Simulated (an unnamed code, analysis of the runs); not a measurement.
# Scatterers in a linear Co chain, part 4 of 5

Which defect blocks the current most, and in which spin?

unnamed code; DFT RPBE, plane waves, PAW; relaxation of a chain's period (the session's first sound run).

So far, conductance of the junction (G₀): step 4 (the open system, 14 atoms) 2.44; step 7 (15 atoms, defect H set into the chain) 0.619.

## (8) Conductance and thermopower from T(E), 15 atoms

This step: Landauer integrals over the computed T(E), interpolated linearly between its energies (analysis of the runs above).

Numbers from this step:

```yaml
conductance_at_300_k_interpolated_from_t_e: 0.6188 G₀
thermopower_at_300_k: -4.668 μV/K
lorenz_number_over_l0: 1.012
spin_polarisation_of_the_transmission: -18.37 %
```

T(E) held rigid; rough near sharp steps of T(E). The conductance at 300 K by shift of the leads' level:

shift of the leads' level (eV), conductance at 300 K (G₀) and a bar from the least value:
```
    -1.65       0.75 #################
    -1.55       0.76 ##################
    -1.45       0.81 ####################
    -1.40       0.82 #####################
    -1.30       0.74 #################
    -1.20       0.68 #############
    -1.10       0.60 ##########
    -1.05       0.58 #########
    -0.95       0.52 ######
    -0.85       0.50 #####
    -0.75       0.56 ########
    -0.65       0.55 ########
    -0.60       0.54 #######
    -0.50       0.54 #######
    -0.40       0.55 #######
    -0.30       0.56 ########
    -0.20       0.57 ########
    -0.15       0.58 #########
    -0.05       0.60 ##########
     0.05       0.64 ############
     0.15       0.71 ###############
     0.20       0.77 ##################
     0.30       0.90 ########################
     0.40       1.02 ##############################
     0.50       1.00 #############################
     0.60       0.88 #######################
     0.65       0.83 #####################
     0.75       0.78 ##################
     0.85       0.77 ##################
     0.95       0.76 ##################
     1.05       0.70 ###############
     1.10       0.60 ##########
     1.20       0.47 ###
     1.30       0.44 ##
     1.40       0.43 #
     1.45       0.42 #
     1.55       0.41 
     1.65       0.40
```

T(E) held rigid; rough near sharp steps of T(E). Table of thermopower at 300 K by shift of the leads' level:

```tsv
shift of the leads' level (eV)	thermopower at 300 K (μV/K)
-1.6	-1.33
-1.4	1.80
-1.2	7.07
-1.0	6.57
-0.8	-8.08
-0.6	1.78
-0.4	-1.03
-0.2	-2.12
0.0	-4.67
0.2	-11.0
0.4	-4.66
0.6	9.51
0.8	0.491
1.0	5.97
1.2	8.77
1.4	2.08
1.6	1.86
```

The two levels move by half the bias each and T(E) is held rigid. The current from the zero-bias T(E) by bias:

```tsv
bias (V)	current from the zero-bias T(E) (μA)
0.000	0
0.100	4.80
0.200	9.65
0.300	14.6
0.400	19.7
0.500	25.0
0.600	30.5
0.700	36.2
0.800	42.2
0.900	48.3
1.000	54.4
1.100	60.2
1.200	65.9
1.300	71.3
1.400	76.6
1.500	81.8
1.600	87.0
1.700	92.0
1.800	96.8
1.900	102
2.000	107
```

The thermopower is -4.67 μV/K. The Lorenz ratio is 1.01, where the Wiedemann-Franz law gives 1. Moving the level by up to 0.1 eV either way gives -8.0 to -3.0 μV/K.

## (9) Relaxing the junction, 14 atoms

This step: DFT RPBE, plane waves, PAW; relaxation of a junction in a chain, ends held (unnamed code).

System of this step: linear Co chain, two Co replaced by In, 2 periods apart. The cell holds 14 atoms: 12 Co and 2 In. Cell: a = 7.500 Å, b = 7.500 Å, c = 32.241 Å, α = 90.0°, β = 90.0°, γ = 90.0°. Regions: held atoms, 8 atoms (8 Co); free atoms, 6 atoms (4 Co and 2 In). Vacuum lies along a and b. The structure's axis is c.

6 atoms at the defect are free to relax, while 8 stay where the perfect chain has them, so that the ends still repeat as a lead.

input.yaml

```yaml
crystal:
  lattice:
    - [7.5, 0.0, 0.0]
    - [0.0, 7.5, 0.0]
    - [0.0, 0.0, 32.2409639821]
  atoms:
    - { symbol: Co, position: [0.5, 0.5, 0.0], spin: 2.1 }
    - { symbol: Co, position: [0.5, 0.5, 0.070152466], spin: 2.1 }
    - { symbol: Co, position: [0.5, 0.5, 0.140304933], spin: 2.1 }
    - { symbol: Co, position: [0.5, 0.5, 0.210457399], spin: 2.1 }
    - { symbol: Co, position: [0.5, 0.5, 0.280609865], spin: 2.1 }
    - { symbol: Co, position: [0.5, 0.5, 0.350762332], spin: 2.1 }
    - { symbol: In, position: [0.5, 0.5, 0.425381166] }
    - { symbol: Co, position: [0.5, 0.5, 0.5], spin: 2.1 }
    - { symbol: In, position: [0.5, 0.5, 0.574618834] }
    - { symbol: Co, position: [0.5, 0.5, 0.649237668], spin: 2.1 }
    - { symbol: Co, position: [0.5, 0.5, 0.719390135], spin: 2.1 }
    - { symbol: Co, position: [0.5, 0.5, 0.789542601], spin: 2.1 }
    - { symbol: Co, position: [0.5, 0.5, 0.859695067], spin: 2.1 }
    - { symbol: Co, position: [0.5, 0.5, 0.929847534], spin: 2.1 }
magnetization:
  spin_polarized: true
kpoints:
  mp_grid: { grid: [1, 1, 2] }
scf:
  occupations: { method: fermi_dirac, width: 0.05 }
hamiltonian:
  xc: rpbe
relax:
  constraints: [{ sites: [0, 1, 2, 3, 10, 11, 12, 13] }]
  f_tol: 0.03
  max_steps: 40
```

Run with:

```sh
dft run input.yaml --threads 4 --pin off --max-ram 8192MiB --backend cpu --events-out ev --progress --plain --runs-dir out
```

Numbers of over 12 decimals in the logs are rounded to 6 here.

Log:

```text
Warning: crystal.symmetry: narrowed to the stabiliser of the relax constraints — unitary ops 16 → 8; lowered at sites 4, 10 (the operations that carried what is held of a site onto what its image site leaves free; the constrained walk keeps no symmetry that its constraints do not admit)
[...]
Crystal: 14 atoms, lattice volume = 1813.554 Å³
Basis set: ecut = 420 eV, 35539 PW (Γ), exchange–correlation on 108×108×432 points (8 copies of the dense FFT grid, shifted against one another)
Bands: 154, of which v1, the nominal top of the filled ones, is band 115 counted from 1 (114 counted from 0)
Symmetry: 8 space group operations
k-points: 2
[...]
Starting moments: Σ|m| = 25.2 μB on 12 of 14 sites
[...]
SCF iter   1: F=—  HF=-72735.674267 eV  |F-HF|=—  |Δ(HF+E_count)|=         —  Δρ=2.87e-2 (↑2.87e-2 ↓1.32e-2)  dr2=3.74e1  dr2_m=2.18e0  M=26.994 μB ∫|m|=27.285 μB  β_m=0.30  ethr=3.10e-3  ⟨swp⟩=9.0  Hψ=3024  notcnv=0  defer=2
[...]
SCF iter  16: F=-72750.488282 eV  HF=-72750.488296 eV  |F-HF|=1.44e-5  |Δ(HF+E_count)|=   3.38e-6  Δρ=2.49e-5 (↑7.39e-6 ↓2.49e-5)  dr2=1.56e-5  dr2_m=2.25e-6  M=25.242 μB ∫|m|=26.723 μB  ethr=4.54e-9  ⟨swp⟩=2.0  Hψ=2058  notcnv=0
SCF 1 converged in 16 iterations: F = -72750.488282 eV  dr2 = 1.56e-5
[...]
relax step   1: F+E_penalty+E_count = -72750.48828181 eV  Δ(F+E_penalty+E_count) = +0.000e0 eV  max|allowed force component| = 1.482e0 eV/Å  Δτ_max = 0.0000 Å  (16 SCF iters, dr2 threshold 2.25e-5 eV, accepted)
[...]
SCF iter   9: F=-72750.710719 eV  HF=-72750.710804 eV  |F-HF|=8.54e-5  |Δ(HF+E_count)|=   9.74e-6  Δρ=5.71e-5 (↑1.09e-5 ↓5.71e-5)  dr2=9.52e-5  dr2_m=1.18e-5  M=25.352 μB ∫|m|=26.768 μB  ethr=8.19e-9  ⟨swp⟩=1.5  Hψ=1850  notcnv=0
SCF 2 converged in 9 iterations: F = -72750.710719 eV  dr2 = 9.52e-5
[...]
relax step   2: F+E_penalty+E_count = -72750.71071858 eV  Δ(F+E_penalty+E_count) = -2.224e-1 eV  max|allowed force component| = 8.469e-1 eV/Å  Δτ_max = 0.1317 Å  (9 SCF iters, dr2 threshold 1.00e-4 eV, accepted)
SCF iter   1: F=—  HF=-72750.681278 eV  |F-HF|=—  |Δ(HF+E_count)|=         —  Δρ=4.12e-3 (↑2.45e-3 ↓4.12e-3)  dr2=3.02e-1  dr2_m=1.43e-1  M=25.447 μB ∫|m|=26.753 μB  β_m=0.30  ethr=8.85e-4  ⟨swp⟩=5.5  Hψ=1645  notcnv=0  defer=45
[...]
SCF iter  12: F=-72750.786230 eV  HF=-72750.786232 eV  |F-HF|=1.73e-6  |Δ(HF+E_count)|=   1.07e-7  Δρ=8.02e-6 (↑2.52e-6 ↓8.02e-6)  dr2=1.41e-6  dr2_m=2.05e-7  M=25.477 μB ∫|m|=26.819 μB  ethr=7.80e-9  ⟨swp⟩=3.0  Hψ=1162  notcnv=0
SCF 3 converged in 12 iterations: F = -72750.786230 eV  dr2 = 1.41e-6
[...]
relax step   3: F+E_penalty+E_count = -72750.78623025 eV  Δ(F+E_penalty+E_count) = -7.551e-2 eV  max|allowed force component| = 1.001e-1 eV/Å  Δτ_max = 0.1211 Å  (12 SCF iters, dr2 threshold 4.48e-5 eV, accepted)
SCF iter   1: F=—  HF=-72750.787136 eV  |F-HF|=—  |Δ(HF+E_count)|=         —  Δρ=3.72e-4 (↑2.24e-4 ↓3.72e-4)  dr2=2.12e-3  dr2_m=1.15e-3  M=25.464 μB ∫|m|=26.818 μB  β_m=0.65  ethr=1.25e-5  ⟨swp⟩=3.8  Hψ=1322  notcnv=0  defer=58
[...]
SCF iter  11: F=-72750.786984 eV  HF=-72750.786984 eV  |F-HF|=5.25e-8  |Δ(HF+E_count)|=   2.87e-9  Δρ=1.54e-6 (↑4.06e-7 ↓1.54e-6)  dr2=5.72e-8  dr2_m=7.58e-9  M=25.464 μB ∫|m|=26.812 μB  ethr=9.85e-12  ⟨swp⟩=2.0  Hψ=1709  notcnv=0
SCF 4 converged in 11 iterations: F = -72750.786984 eV  dr2 = 5.72e-8
relax step   4: F+E_penalty+E_count = -72750.78698432 eV  Δ(F+E_penalty+E_count) = -7.541e-4 eV  max|allowed force component| = 1.096e-2 eV/Å  Δτ_max = 0.0118 Å  (11 SCF iters, accepted)
an SCF from ferrimagnetic starting moments (2.14, 2.15, 2.13, 2.10, 2.10, 2.10, 0.00, -2.10, 0.00, 2.10, 2.12, 2.11, 2.14, 2.14 Bohr magnetons, atom by atom) was not made, so that it is not known whether that order lies lower: the deck asks for what bars it, or types moments that do (magnetization.spin_polarized, in the input reference, names some of the keys), or the run goes by scf.lower_state_search: light, the default, which as a rule tries one only behind a close that has lost an order of both signs, or on which an open d or half-filled 4f shell of a PAW file has lost a moment that was set nearer to Hund's than to what is left; [rest of the remark cut]
SCF converged after 11 iterations
Magnetization: 25.4637 μB (127.7318 up, 102.2682 down)
Absolute magnetization: 26.8232 μB (∫|ρ↑−ρ↓|, with the PAW one-centre terms)
[...]
Per-site moments (μB) at R_I (Å): [(2.089924, 0.932986), (2.101654, 0.932986), (2.080205, 0.932986), (2.021100, 0.886845), (2.031271, 0.877669), (1.808657, 0.877669), (-0.031161, 1.029412), (1.689414, 1.028477), (-0.032438, 1.028477), (1.831412, 0.872031), (2.038307, 0.872031), (2.064071, 0.932986), (2.091888, 0.932986), (2.093150, 0.932986)]
Free energy (F): -72750.786984 eV
[...]
Internal energy: -72750.633907 eV  (E = F + TS)
E sigma→0 (E₀):  -72750.710446 eV
Entropy (-TS):   -0.153077 eV (-10.934 meV/atom)
Fermi energy:    -1.848394 eV
[...]
--- Forces (eV/Å), atoms counted from 1 ---
  atom   1  Co    -0.00000000     0.00000000     0.04213381
  atom   2  Co     0.00000000     0.00000000    -0.02343426
  atom   3  Co     0.00000000     0.00000000    -0.16096547
  atom   4  Co     0.00000000     0.00000000    -0.52656015
  atom   5  Co     0.00000000     0.00000000     0.00441239
  atom   6  Co    -0.00000000     0.00000000    -0.00521600
  atom   7  In     0.00000000     0.00000000    -0.00067307
  atom   8  Co    -0.00000000     0.00000000    -0.00249319
  atom   9  In     0.00000000     0.00000000     0.00854845
  atom  10  Co    -0.00000000     0.00000000     0.01096141
  atom  11  Co     0.00000000     0.00000000     0.55576315
  atom  12  Co     0.00000000     0.00000000     0.13015192
  atom  13  Co    -0.00000000     0.00000000    -0.01915386
  atom  14  Co    -0.00000000     0.00000000    -0.01346455
  max |Σ_I F_I| component: 1.06e-5 eV/Å
--- Relaxed structure (4 steps of the walk, 4 accepted, 0 SCFs on fresh bases) ---
  F+E_penalty+E_count = -72750.78698432 eV   max|allowed force component| = 1.096e-2 eV/Å
  atoms:
    - { symbol: Co, position: [0.5, 0.5, 0.0] }
    - { symbol: Co, position: [0.5, 0.5, 0.070152466] }
    - { symbol: Co, position: [0.5, 0.5, 0.140305] }
    - { symbol: Co, position: [0.5, 0.5, 0.210457] }
    - { symbol: Co, position: [0.5, 0.5, 0.277140] }
    - { symbol: Co, position: [0.5, 0.5, 0.343134] }
    - { symbol: In, position: [0.5, 0.5, 0.420997] }
    - { symbol: Co, position: [0.5, 0.5, 0.498400] }
    - { symbol: In, position: [0.5, 0.5, 0.575733] }
    - { symbol: Co, position: [0.5, 0.5, 0.653821] }
    - { symbol: Co, position: [0.5, 0.5, 0.719390] }
    - { symbol: Co, position: [0.5, 0.5, 0.789543] }
    - { symbol: Co, position: [0.5, 0.5, 0.859695] }
    - { symbol: Co, position: [0.5, 0.5, 0.929848] }
```

It took 59 s on 4 threads of INTEL XEON PLATINUM 8581C at 2.30GHz (Emerald Rapids), shared host; peak memory 4.3 GiB; 3.7 min of CPU time.

Step by step:

```tsv
step	energy less that of the first step (eV)	largest force component (eV/Å)
1	0.0000	1.4816
2	-0.2224	0.8469
3	-0.2979	0.1001
4	-0.2987	0.0110
```

The atoms that moved most (Å):

```tsv
atom	dx	dy	dz	length
Co6	0.000	0.000	-0.246	0.246
Co10	0.000	0.000	0.148	0.148
In7	0.000	0.000	-0.141	0.141
Co5	0.000	0.000	-0.112	0.112
Co8	0.000	0.000	-0.052	0.052
In9	0.000	0.000	0.036	0.036
```

This step gave:

```
energy at zero smearing : -72750.7104 eV
total moment            : 25.46 μB
absolute moment         : 26.82 μB
```

Site moment by atom:

```tsv
atom	site moment (μB)
Co1	2.09
Co2	2.10
Co3	2.08
Co4	2.02
Co5	2.03
Co6	1.81
In7	-0.03
Co8	1.69
In9	-0.03
Co10	1.83
Co11	2.04
Co12	2.06
Co13	2.09
Co14	2.09
```

The largest force component on a free atom ends at 0.011 eV/Å, under the limit of 0.03. The first In ends nearest to Co at 2.50 Å and Co at 2.51 Å.

## (10) Transmission, 14 atoms

This step: DFT RPBE, plane waves, PAW; transmission of a junction in a chain (unnamed code).

The transmission is computed for this geometry in the same way.

input.yaml

```yaml
crystal:
  lattice:
    - [7.5, 0.0, 0.0]
    - [0.0, 7.5, 0.0]
    - [0.0, 0.0, 32.2409639821]
  atoms:
    - { symbol: Co, position: [0.5, 0.5, 0.0], spin: 2.1 }
    - { symbol: Co, position: [0.5, 0.5, 0.070152466], spin: 2.1 }
    - { symbol: Co, position: [0.5, 0.5, 0.140304933], spin: 2.1 }
    - { symbol: Co, position: [0.5, 0.5, 0.210457399], spin: 2.1 }
    - { symbol: Co, position: [0.5, 0.5, 0.2771404863], spin: 2.03 }
    - { symbol: Co, position: [0.5, 0.5, 0.3431336075], spin: 1.81 }
    - { symbol: In, position: [0.5, 0.5, 0.4209970958] }
    - { symbol: Co, position: [0.5, 0.5, 0.4983999689], spin: 1.69 }
    - { symbol: In, position: [0.5, 0.5, 0.5757326017] }
    - { symbol: Co, position: [0.5, 0.5, 0.6538209209], spin: 1.83 }
    - { symbol: Co, position: [0.5, 0.5, 0.719390135], spin: 2.1 }
    - { symbol: Co, position: [0.5, 0.5, 0.789542601], spin: 2.1 }
    - { symbol: Co, position: [0.5, 0.5, 0.859695067], spin: 2.1 }
    - { symbol: Co, position: [0.5, 0.5, 0.929847534], spin: 2.1 }
magnetization:
  spin_polarized: true
kpoints:
  mp_grid: { grid: [1, 1, 4] }
scf:
  occupations: { method: fermi_dirac, width: 0.05 }
hamiltonian:
  xc: rpbe
output:
  transmission:
    e_range: [-2, 2]
    de: 0.035
    kmesh: [1, 1]
    reduced_basis: true
    leads: [[13, 0]]
  dos: { projected: true, e_range: [-4, 3] }
  write_potential: true
  write_density: true
  volumetric_format: npy
```

Log:

```text
[...]
Crystal: 14 atoms, lattice volume = 1813.554 Å³
Basis set: ecut = 420 eV, 35539 PW (Γ)
Bands: 153, of which v1, the nominal top of the filled ones, is band 115 counted from 1 (114 counted from 0)
Symmetry: 8 space group operations
[...]
k-points: 3 of 4 (time reversal used)
[...]
Starting moments: Σ|m| = 24.16 μB on 12 of 14 sites
[...]
SCF iter   1: F=—  HF=-72736.273900 eV  |F-HF|=—  |Δ(HF+E_count)|=         —  Δρ=3.21e-2 (↑3.21e-2 ↓1.11e-2)  dr2=3.75e1  dr2_m=3.64e0  M=26.904 μB ∫|m|=27.233 μB  β_m=0.30  ethr=3.10e-3  ⟨swp⟩=9.0  Hψ=4382  notcnv=0  defer=9
[...]
SCF iter  21: F=-72750.794308 eV  HF=-72750.794308 eV  |F-HF|=1.68e-8  |Δ(HF+E_count)|=   4.31e-9  Δρ=8.07e-7 (↑4.06e-7 ↓8.07e-7)  dr2=1.69e-8  dr2_m=1.53e-9  M=25.705 μB ∫|m|=26.959 μB  ethr=8.21e-12  ⟨swp⟩=13.2  Hψ=4823  notcnv=0
SCF 1 converged in 21 iterations: F = -72750.794308 eV  dr2 = 1.69e-8
[...]
transmission: 80 of 480 steps passed
transmission: 120 of 480 steps passed
[...]
transmission: 480 of 480 steps passed
Symmetry: 4 space group operations
[...]
SCF iter   4: F=—  HF=-72750.792764 eV  |F-HF|=—  |Δ(HF+E_count)|=   3.46e-4  Δρ=1.47e-4 (↑3.30e-5 ↓1.47e-4)  dr2=8.07e-4  dr2_m=6.63e-5  M=25.703 μB ∫|m|=26.961 μB  ethr=4.35e-7  ⟨swp⟩=1.0  Hψ=2570  notcnv=0
[...]
SCF converged after 21 iterations
Magnetization: 25.7048 μB (127.8524 up, 102.1476 down)
Absolute magnetization: 26.9701 μB (∫|ρ↑−ρ↓|, with the PAW one-centre terms)
[...]
Per-site moments (μB) at R_I (Å): [(2.093817, 0.932986), (2.109768, 0.932986), (2.086508, 0.932986), (2.027149, 0.886845), (2.038671, 0.877669), (1.815634, 0.877669), (-0.030261, 1.029412), (1.707075, 1.028477), (-0.031392, 1.028477), (1.839029, 0.872031), (2.047215, 0.872031), (2.070407, 0.932986), (2.098709, 0.932986), (2.100837, 0.932986)]
Free energy (F): -72750.794308 eV
[...]
Internal energy: -72750.652312 eV  (E = F + TS)
E sigma→0 (E₀):  -72750.723310 eV
Entropy (-TS):   -0.141996 eV (-10.143 meV/atom)
Fermi energy:    -1.854168 eV
[...]
--- Band table (eV; the first three rows and the last of 6) ---
  k-point 0 ↑: bands = [... 111 lower, -3.5341, -3.5280, -3.5195, -3.4673, -3.3191, -3.3191, -3.3153, -3.3146, ... 34 higher]
  k-point 1 ↑: bands = [... 111 lower, -3.5280, -3.5195, -3.4673, -3.4588, -3.3282, -3.3282, -3.3153, -3.3146, ... 34 higher]
  k-point 2 ↑: bands = [... 111 lower, -3.5280, -3.5195, -3.4673, -3.3494, -3.3376, -3.3376, -3.3160, -3.3146, ... 34 higher]
  k-point 2 ↓: bands = [... 111 lower, -1.2271, -1.1852, -1.1660, -1.1660, -1.1498, -1.1415, -1.1258, -1.1168, ... 34 higher]
--- Transmission ---
  basis      : 497 plane waves across, 40 finite elements along
  points     : 1, standing for a mesh of 1 x 1
[...]
filled         : 17.0 meV over the level at which it is neutral
    channels       : 1.000000e0 up, 4.000000e0 down
[...]
junction   : crystal 0 to crystal 0, -0.44 to 29.54 Å
    transmission   : 8.490814e-1 up, 9.703396e-1 down
[...]
conductance    : 1.2561e14 S/m² at 300 K (1.2566e14 on every other energy)
[...]
resistance     : 2.1286e-3 Ω µm² beyond half of each lead's own
```

Elapsed: 4.1 min, on 4 threads; peak memory 5.5 GiB.

Numbers from this step:

```
energy at zero smearing                                       : -72750.7233 eV
total moment                                                  : 25.70 μB
absolute moment                                               : 26.97 μB
transmission at the energy nearest the Fermi level, spin up   : 0.8491
transmission at the energy nearest the Fermi level, spin down : 0.9703
step of the lead's Hamiltonian                                : 29.8 meV
conductance of the junction                                   : 0.9119 G₀
```

Transmission against energy, zero at the Fermi level:

```tsv
energy (eV)	spin up	spin down
-2.000	0.738	0.881
-1.895	0.218	0.958
-1.825	1.64	0.984
-1.790	1.57	0.991
-1.685	0.750	0.996
-1.615	0.835	0.993
-1.510	0.940	0.984
-1.405	0.985	0.978
-1.300	1.00	0.972
-1.230	1.01	0.967
-1.195	0.941	0.963
-1.090	0.983	0.927
-0.985	0.997	0.829
-0.915	0.999	1.13
-0.845	0.999	2.83
-0.810	0.999	2.00
-0.705	0.999	1.23
-0.600	0.996	1.16
-0.495	0.990	1.15
-0.390	0.975	1.12
-0.285	0.951	1.08
-0.215	0.930	1.04
-0.110	0.892	0.967
-0.005	0.849	0.970
0.100	0.804	1.07
0.205	0.761	1.31
0.310	0.720	1.64
0.415	0.683	1.92
0.485	0.661	2.07
0.590	0.629	2.24
0.695	0.601	2.28
0.800	0.574	2.12
0.905	0.550	1.95
1.010	0.526	2.01
1.080	0.511	2.31
1.115	0.503	2.07
1.185	0.488	0.350
1.290	0.467	0.318
1.395	0.446	0.292
1.500	0.426	0.270
1.605	0.408	0.252
1.710	0.390	0.237
1.815	0.375	0.225
1.885	0.365	0.218
```

Table of open channels of the lead by energy, zero at the Fermi level:

```tsv
energy (eV)	spin up	spin down
-2.000	5	1
-1.895	5	1
-1.790	5	1
-1.685	5	1
-1.615	5	1
-1.510	5	1
-1.405	4	3
-1.300	4	3
-1.195	4	3
-1.090	1	3
-0.985	1	3
-0.915	1	3
-0.810	1	5
-0.705	1	5
-0.600	1	5
-0.495	1	5
-0.390	1	5
-0.285	1	5
-0.215	1	4
-0.110	1	4
-0.005	1	4
0.100	1	4
0.205	1	4
0.310	1	4
0.415	1	5
0.485	1	5
0.590	1	5
0.695	1	5
0.800	1	5
0.905	1	5
1.010	1	5
1.115	1	3
1.185	1	1
1.290	1	1
1.395	1	1
1.500	1	1
1.605	1	1
1.710	1	1
1.815	1	1
1.885	1	1
```

Projected DOS an atom over height of the atomic layer and energy from the Fermi level. Layers: Co Co Co Co Co Co In Co In Co Co Co Co Co (hydrogen named only where alone); broadened by a Gaussian of 0.15 eV, since few k-points sample the long cell.

Ten even steps from '0' (0.03 states/eV) to '9' (5.57 states/eV), each cell a mean:
```
00000040400000
21221130311221
65553333323555
45455553556545
22122221223211
12111113111112
11211113111111
43431302021443
67564617154667
44345417145433
34555412033454
65444504055455
76768909098777
55556509066555
32231303022322
12231304021313
44542503052554
56545300045466
44224100025233
11235100014221
01112000001010
00000000000000
```
Columns: height of the atomic layer (Å) from 0 to 30.0 (not evenly spaced); rows upwards: energy from the Fermi level (eV) from -3.98 to 1.47.

The conductance is 0.912 G₀, with 1 spin-up and 4 spin-down channels open in the lead. The lead's Hamiltonian steps by 29.8 meV, which the program calls too much for a lead.

[end of part 4 of 5]

[Logs are printed without paths, hosts, clocks, repeated set-up lines and the standing remarks that a program may print on its own settings, such as how far it seeks lower states.]

[Hosts, paths, dates, database ids (printed as entryN), source tags and the programs' standing remarks are cut or masked in the printed files.]
